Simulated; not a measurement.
# A low-energy model for Rb2PtF4 (started from the K2NiF4 type) (I4/mmm): bands, U and J

How strongly is the local Coulomb interaction screened in Rb2PtF4 (started from the K2NiF4 type) (I4/mmm)?

Method: non-magnetic PBE, then constrained RPA, plane waves, PAW.

The structure was built from a prototype and need not be the compound's stable phase.

## (1) Set-up

Symmetry: I4/mmm, No. 139, tetragonal system. The conventional cell has a = 4.587 Å, b = 4.587 Å, c = 13.407 Å, α = 90.00°, β = 90.00°, γ = 90.00°. Rb has 9 F at 2.80 to 3.25 Å nearest. Pt has 6 F at 2.06 to 2.29 Å nearest. Nearest to F lie 2 Pt at 2.29 Å and 4 Rb at 2.94 Å. Nearest to F lie 1 Pt at 2.06 Å and 5 Rb at 2.80 to 3.25 Å. Farther neighbours and most contacts between anions are not listed.

Structure file:

```cif
data_structure
_symmetry_space_group_name_H-M 'P 1'
_symmetry_Int_Tables_number 1
_cell_length_a 7.4469
_cell_length_b 7.4469
_cell_length_c 7.4469
_cell_angle_alpha 144.125
_cell_angle_beta 144.125
_cell_angle_gamma 51.640
_cell_volume 141.04
loop_
_atom_site_label
_atom_site_type_symbol
_atom_site_fract_x
_atom_site_fract_y
_atom_site_fract_z
_atom_site_occupancy
Rb1 Rb 0.36259 0.36259 0.00000 1
Rb2 Rb 0.63741 0.63741 0.00000 1
Pt3 Pt 0.00000 0.00000 0.00000 1
F4 F 0.00000 0.50000 0.50000 1
F5 F 0.50000 0.00000 0.50000 1
F6 F 0.15390 0.15390 0.00000 1
F7 F 0.84610 0.84610 0.00000 1
```

The structure was relaxed with PBE. The structure type comes from a generator and need not be one that this composition takes. The structure was generated from a model, not taken from a measurement. At the settings of the band run the largest force is still 0.10 eV/Å. The runs that relaxed it are not among those shown. The program's search for lower electronic states was switched off, so nothing shows that the state found is the lowest. Spin-orbit coupling is left out unless a step names it. The default PAW set here is soft_2. Its files were made with PBE.

## (2) PBE bands and orbital weights

This step: DFT, PBE, plane waves, PAW.

Input file input.yaml:

```yaml
crystal:
  lattice:
    - [6.70348098, 2.29347667, -2.29347667]
    - [6.70348098, -2.29347667, 2.29347667]
    - [-6.70348098, -2.29347667, -2.29347667]
  atoms:
    - { symbol: Rb, position: [0.3625873205, 0.3625873205, 0.0] }
    - { symbol: Rb, position: [0.6374126795, 0.6374126795, 0.0] }
    - { symbol: Pt, position: [0.0, 0.0, 0.0] }
    - { symbol: F, position: [0.0, 0.5, 0.5] }
    - { symbol: F, position: [0.5, 0.0, 0.5] }
    - { symbol: F, position: [0.1539010749, 0.1539010749, 0.0] }
    - { symbol: F, position: [0.8460989251, 0.8460989251, 0.0] }
kpoints:
  mp_grid: { grid: [8, 8, 8] }
  band_path:
    path:
      - [[0.0, 0.0, 0.0], [0.0, 0.0, 0.5], [0.25, 0.25, 0.25], [0.0, 0.5, 0.0], [0.0, 0.0, 0.0], [0.5, 0.5, -0.5], [0.27295684, 0.72704316, -0.27295684]]
      - [[-0.27295684, 0.27295684, 0.27295684], [0.0, 0.0, 0.0]]
      - [[0.0, 0.0, 0.5], [-0.04591368, 0.04591368, 0.5]]
      - [[0.5, 0.5, -0.04591368], [0.5, 0.5, -0.5]]
    npoints: 10
hamiltonian:
  xc: pbe
scf:
  occupations: { method: gaussian, width: 0.08 }
  n_extra_bands: 19
  max_iter: 150
  lower_state_search: "off"
output:
  eigenvalues: true
  forces: true
  stress: true
  fatbands: true
  write_density: true
  write_potential: true
  elf: true
  volumetric_format: npy
```

Run with:

```
dft run input.yaml --threads 8 --pin off --max-ram 14745MiB --backend cpu --events-out ev --progress --plain --runs-dir out
```

Numbers of over 12 decimals in the logs are rounded to 6 here.

Log:

```text
scf.n_extra_bands = 19 over 32 filled bands (N_el = 64.0): the run solves 51 bands
Engine: dft, aarch64-unknown-linux-gnu
Pseudopotentials: kind: paw
Pseudopotential: Rb, paw, valence charge 9, recommended cutoff 420 eV (normal), Rb.paw
Pseudopotential: Pt, paw, valence charge 18, recommended cutoff 420 eV (normal), Pt.paw
Pseudopotential: F, paw, valence charge 7, recommended cutoff 420 eV (normal), F.paw
Functional definition: PBE
  parameter kappa = 0.804
  parameter beta = 0.066725
  exchange = pbe_x(kappa = kappa, mu = beta*pi^2/3)
  correlation = pbe_c(beta = beta)
Crystal: 7 atoms, lattice volume = 141.042 Å³
Basis set: ecut = 420 eV, 2775 PW (Γ), exchange–correlation on 100×100×100 points (8 copies of the dense FFT grid, shifted against one another)
Bands: 51, of which v1, the nominal top of the filled ones, is band 32 counted from 1 (31 counted from 0)
Symmetry: 16 space group operations
Space group: I4/mmm (ITA 139), of the structure as read, at distance tolerance 5.2e-5 Å
k-points: 59 of 512
Non-local potential: Rb, projectors of the file, l = 0: 3, l = 1: 2, l = 2: 2
Non-local potential: Pt, projectors of the file, l = 0: 3, l = 1: 2, l = 2: 2, l = 3: 1
Non-local potential: F, projectors of the file, l = 0: 2, l = 1: 2, l = 2: 1
PAW form: soft (Blöchl's): semilocal exchange-correlation on the pseudo side does not see the compensation charge
PAW one-centre angular grid: Rb, 110 points (default); XC on 64 Gauss nodes
PAW one-centre angular grid: Pt, 590 points (default); XC on 64 Gauss nodes
PAW one-centre angular grid: F, 110 points (default); XC on 64 Gauss nodes
Initial density: superposition of atomic densities (neutral atoms: chi_scale 0, normalization atom), corrected by the library's trained network
Initial wavefunctions: pseudopotential atomic-orbital guess
Functional: x = pbe(κ = 0.804, μ = 0.219515), c = pbe(β = 0.066725)
SCF iter   1: F=—  HF=-22293.441630 eV  |F-HF|=—  |Δ(HF+E_count)|=         —  Δρ=4.83e-3  dr2=2.05e-2  ethr=1.77e-3  ⟨swp⟩=6.0  Hψ=12906  notcnv=0  defer=403
preconditioner: auto → LDOS  [insulator: Δε(μ)=0.124 eV  Ē_g=16.362 eV  σ=0.080 eV  W_gap=0.72  n_scr=32 (ndim 8)  ℏωp=22.5 eV  f_vac=0.169  D(μ)=1.64/eV (n_scr^D=10)  ε∞_Penn≈2.9  β→1.0]
SCF iter   2: F=—  HF=-22293.440508 eV  |F-HF|=—  |Δ(HF+E_count)|=   1.12e-3  Δρ=2.18e-3  dr2=3.25e-3  ethr=3.21e-5  ⟨swp⟩=2.0  Hψ=4759  notcnv=0  defer=702
SCF iter   3: F=—  HF=-22293.440448 eV  |F-HF|=—  |Δ(HF+E_count)|=   6.03e-5  Δρ=1.16e-3  dr2=1.26e-3  ethr=5.07e-6  ⟨swp⟩=2.0  Hψ=4373  notcnv=0  defer=702
SCF iter   4: F=—  HF=-22293.440232 eV  |F-HF|=—  |Δ(HF+E_count)|=   2.16e-4  Δρ=3.57e-4  dr2=1.74e-4  ethr=1.98e-6  ⟨swp⟩=2.1  Hψ=3551  notcnv=0  defer=702
SCF iter   5: F=—  HF=-22293.440245 eV  |F-HF|=—  |Δ(HF+E_count)|=   1.34e-5  Δρ=1.79e-4  dr2=3.33e-5  ethr=2.73e-7  ⟨swp⟩=2.0  Hψ=3551  notcnv=0  defer=702
SCF iter   6: F=—  HF=-22293.439862 eV  |F-HF|=—  |Δ(HF+E_count)|=   3.83e-4  Δρ=2.15e-5  dr2=2.58e-7  ethr=5.20e-8  ⟨swp⟩=2.2  Hψ=3518  notcnv=0  defer=702
SCF iter   7: F=-22293.439863 eV  HF=-22293.439863 eV  |F-HF|=1.78e-8  |Δ(HF+E_count)|=   9.29e-7  Δρ=3.96e-6  dr2=8.41e-9  ethr=1.56e-10  ⟨swp⟩=16.5  Hψ=24514  notcnv=0
SCF 1 converged in 7 iterations: F = -22293.439863 eV  dr2 = 8.41e-9
  greatest PAW one-centre occupation: 1.000 electrons in one spin orbital (limit 2), on the Pt atom at site 2 (counted from 0), in its partial waves of l = 0
NSCF: frozen V_eff on 94 k-points
SCF converged after 7 iterations
Free energy (F): -22293.439863 eV
Harris-Foulkes:  -22293.439863 eV  (|F-HF|=1.78e-8)
Internal energy: -22293.432826 eV  (E = F + TS)
E sigma→0 (E₀):  -22293.436345 eV
Entropy (-TS):   -0.007037 eV (-1.005 meV/atom)
Fermi energy:    6.388302 eV
--- Per-component energies (eV) ---
  E_band       = -671.436948
  E_kinetic    = 1845.670044
  E_local      = -7432.913025  (includes V_loc(G=0)·N_el)
  E_nonlocal   = 843.029279
  E_hartree    = 2840.617384
  E_xc         = -840.848010
  E_vxc        = -983.736659  (∫ρ·V_xc dr)
  E_paw        = -15491.036750  (= ΣΔE_a)
  E_vpaw       = -624.733873  (= ΣTr[D̂ρ^β])
  E_aug_tail   = 0.008481  (compensation charges beyond the density's cutoff)
  E_ewald      = -4057.960229
  E_smearing   = -0.007037  (= −TS)
  E_closure    = 0.000000  (closes the sum)
  Σ components = -22293.439863   (vs F -22293.439863, Δ=0.00e0)
--- Forces (eV/Å), atoms counted from 1 ---
  atom   1  Rb     0.01704848    -0.00000000    -0.00000000
  atom   2  Rb    -0.01704848     0.00000000     0.00000000
  atom   3  Pt     0.00000000     0.00000000     0.00000000
  atom   4  F      0.00000000     0.00000000     0.00000000
  atom   5  F     -0.00000000     0.00000000     0.00000000
  atom   6  F     -0.10113000    -0.00000000    -0.00000000
  atom   7  F      0.10113000     0.00000000    -0.00000000
  max |Σ_I F_I| component: 4.16e-17 eV/Å
--- Stress (GPa, compression-positive) ---
       -0.511779      -0.000000       0.000000
       -0.000000       0.402872      -0.000000
        0.000000      -0.000000       0.402872
  P = ⅓ Tr σ = 0.0980 GPa (0.980 kbar)
--- Band table (eV; the first three rows and the last of 59) ---
  k-point 0: bands = [... 28 lower, 4.1750, 4.6675, 4.6675, 4.8635, 5.5243, 7.7094, 11.1016, 11.3524, ... 15 higher]
  k-point 1: bands = [... 28 lower, 4.3655, 4.7169, 4.7236, 5.2540, 5.9260, 8.0189, 11.0901, 11.3685, ... 15 higher]
  k-point 2: bands = [... 28 lower, 4.7467, 4.8421, 4.8618, 6.1090, 6.6258, 8.8979, 11.0456, 11.3772, ... 15 higher]
  k-point 58: bands = [... 28 lower, 4.1757, 4.7116, 4.7116, 4.8627, 5.4601, 8.8760, 9.1581, 10.9376, ... 15 higher]
```

It took 8.4 s on 8 threads of Arm Neoverse V1, shared host; peak memory 0.9 GiB.

Reading the cycles: dr2 is the Hartree energy of the density residual (eV), the measure of convergence; HF is the Harris–Foulkes estimate of the energy, which meets the free energy F at convergence.

Numbers from this step:

```
pressure : 0.09799 GPa
```

Electronic bands along the path, in eV, zero at the Fermi level:

| point | band 29 | band 30 | band 31 | band 32 | band 33 | band 34 | band 35 | band 36 |
| --- | --- | --- | --- | --- | --- | --- | --- | --- |
| Γ | -2.21 | -1.72 | -1.72 | -1.52 | -0.86 | 1.32 | 4.71 | 4.96 |
| halfway | -1.64 | -1.55 | -1.53 | -0.28 | 0.24 | 2.51 | 4.66 | 4.99 |
| X | -1.36 | -1.33 | -1.20 | 0.85 | 0.91 | 4.11 | 4.46 | 4.95 |
| halfway | -1.36 | -1.33 | -1.20 | 0.86 | 0.91 | 4.13 | 4.51 | 4.85 |
| P | -1.34 | -1.34 | -1.20 | 0.86 | 0.91 | 4.15 | 4.66 | 4.66 |
| halfway | -1.52 | -1.40 | -1.35 | -0.06 | 0.87 | 3.84 | 4.45 | 4.57 |
| N | -1.69 | -1.59 | -1.36 | -1.25 | 0.87 | 3.69 | 4.00 | 4.49 |
| halfway | -1.88 | -1.70 | -1.54 | -1.28 | 0.08 | 2.05 | 4.46 | 4.89 |
| Γ | -2.21 | -1.72 | -1.72 | -1.52 | -0.86 | 1.32 | 4.71 | 4.96 |
| halfway | -2.21 | -1.70 | -1.70 | -1.53 | -0.89 | 1.72 | 3.74 | 4.72 |
| M | -2.21 | -1.68 | -1.68 | -1.53 | -0.93 | 2.49 | 2.77 | 4.55 |
| halfway | -1.93 | -1.68 | -1.54 | -1.31 | -0.10 | 2.85 | 3.19 | 4.69 |
| S | -1.69 | -1.60 | -1.36 | -1.25 | 0.83 | 3.72 | 4.17 | 4.19 |
| jump to S0 | -1.69 | -1.60 | -1.36 | -1.25 | 0.83 | 3.72 | 4.17 | 4.19 |
| halfway | -1.84 | -1.71 | -1.52 | -1.27 | 0.21 | 2.08 | 4.63 | 4.92 |
| Γ | -2.21 | -1.72 | -1.72 | -1.52 | -0.86 | 1.32 | 4.71 | 4.96 |
| jump to X | -1.36 | -1.33 | -1.20 | 0.85 | 0.91 | 4.11 | 4.46 | 4.95 |
| halfway | -1.36 | -1.33 | -1.21 | 0.85 | 0.90 | 4.11 | 4.47 | 4.90 |
| R | -1.37 | -1.33 | -1.22 | 0.83 | 0.86 | 4.10 | 4.49 | 4.79 |
| jump to G | -1.37 | -1.33 | -1.22 | 0.83 | 0.86 | 4.10 | 4.49 | 4.79 |
| halfway | -1.71 | -1.55 | -1.53 | -0.45 | 0.08 | 3.15 | 3.51 | 4.88 |
| M | -2.21 | -1.68 | -1.68 | -1.53 | -0.93 | 2.49 | 2.77 | 4.55 |

Of the projections kept (Pt 5d, F 2p), the largest for each band there; the rest of the weight can lie on other orbitals:

| point | band 29 | band 30 | band 31 | band 32 | band 33 | band 34 | band 35 | band 36 |
| --- | --- | --- | --- | --- | --- | --- | --- | --- |
| Γ | Pt 5d 1.00 | Pt 5d 0.81 | Pt 5d 0.81 | Pt 5d 0.96 | Pt 5d 0.59 | Pt 5d 0.12 | F 2p 0.10 | F 2p 0.01 |
| X | Pt 5d 0.76 | Pt 5d 0.77 | Pt 5d 0.81 | Pt 5d 0.65 | Pt 5d 0.67 | F 2p 0.17 | - | Pt 5d 0.01 |
| P | Pt 5d 0.77 | Pt 5d 0.77 | Pt 5d 0.81 | Pt 5d 0.65 | Pt 5d 0.67 | F 2p 0.17 | - | - |
| N | Pt 5d 0.80 | Pt 5d 0.85 | Pt 5d 0.78 | Pt 5d 0.82 | Pt 5d 0.66 | F 2p 0.16 | F 2p 0.06 | F 2p 0.07 |
| Γ | Pt 5d 1.00 | Pt 5d 0.81 | Pt 5d 0.81 | Pt 5d 0.96 | Pt 5d 0.59 | Pt 5d 0.12 | F 2p 0.10 | F 2p 0.01 |
| M | Pt 5d 1.00 | Pt 5d 0.80 | Pt 5d 0.80 | Pt 5d 0.96 | Pt 5d 0.61 | F 2p 0.17 | F 2p 0.07 | - |

Electrostatic potential energy in the ac plane of the conventional cell at fractional y = 0.000, with atoms of Rb and Pt and F within 0.2 Å of it. With pseudopotentials it is smooth inside the atoms' cores, unlike the true potential.

Ten even steps from '0' (-81 eV) to '9' (10 eV), each cell a mean:
```
12699855699741
67999999999987
68999999999997
45999999999974
68999999999997
99999999999999
89999999999998
24799999999863
00589999999720
24799999999852
88999998999998
99999754699999
99999865699999
78999999999987
01689999999840
00589999999720
56899999999975
99999999999999
99999999999999
56999999999985
45999999999974
89999999999998
46899998999975
01589754599730
```
Columns run along a (4.6 Å; values clipped at the 3rd and 97th percentile), rows up along c (13.4 Å), edges of the conventional cell, whose origin can differ from the input's. Atoms in or near the plane, at fractional coordinates: Rb at (0.00, 0.36), Rb at (0.00, 0.64), Pt at (0.00, 0.00), F at (0.50, 0.50), F at (0.50, 0.00), F at (0.00, 0.15), F at (0.00, 0.85).

Valence density in the ac plane of the conventional cell at fractional y = 0.000, with atoms of Rb and Pt and F within 0.2 Å of it. It is the smooth field of the valence electrons, not physical close to the nuclei.

Values in e/Å³, 24 rows by 14 columns, each cell a mean:
```
 8  6  2  0  0  1  5  7  3  1  0  1  4  7
 1  1  0  0  0  0  0  0  0  0  0  0  1  1
 3  1  0  0  0  0  0  0  0  0  0  0  1  2
11  5  1  0  0  0  0  0  0  0  0  0  2  9
 4  2  0  0  0  0  0  0  0  0  0  0  1  3
 0  0  0  0  0  0  0  0  0  0  0  0  0  0
 0  0  0  0  0  0  0  0  0  0  0  0  0  0
 2  2  1  0  0  0  0  0  0  0  0  0  1  2
 1  2  1  0  0  0  0  0  0  0  0  1  2  2
 2  2  1  0  0  0  0  0  0  0  0  1  1  2
 1  0  0  0  0  0  1  1  1  0  0  0  0  0
 0  0  0  0  0  2  8 10  5  1  0  0  0  0
 0  0  0  0  0  1  5  7  3  1  0  0  0  0
 1  1  0  0  0  0  0  0  0  0  0  0  0  1
 2  2  1  0  0  0  0  0  0  0  0  1  2  2
 2  2  1  0  0  0  0  0  0  0  0  1  2  2
 1  1  1  0  0  0  0  0  0  0  0  0  1  1
 0  0  0  0  0  0  0  0  0  0  0  0  0  0
 0  0  0  0  0  0  0  0  0  0  0  0  0  0
 7  3  1  0  0  0  0  0  0  0  0  0  1  5
10  4  1  0  0  0  0  0  0  0  0  0  2  8
 1  1  0  0  0  0  0  0  0  0  0  0  1  1
 3  2  1  0  0  0  1  1  1  0  0  0  1  2
10  7  2  1  0  2  7 10  4  1  0  1  5  9
```
Columns run along a (4.6 Å), rows up along c (13.4 Å), edges of the conventional cell, whose origin can differ from the input's. Atoms in or near the plane, at fractional coordinates: Rb at (0.00, 0.36), Rb at (0.00, 0.64), Pt at (0.00, 0.00), F at (0.50, 0.50), F at (0.50, 0.00), F at (0.00, 0.15), F at (0.00, 0.85).

(Continued in part 2 of 2.)

[Paths, hosts, dates, memory and timing lines, banners, echoed tables and standing remarks are left out of the program output.]

[Logs are printed without paths, hosts, clocks, repeated set-up lines and the standing remarks that a program may print on its own settings, such as how far it seeks lower states.]

[Runs of the session that timed out or met a known fault of the program may be left out.]

[Hosts, paths, dates, database ids (printed as entryN), source tags and the programs' standing remarks are cut or masked in the printed files.]
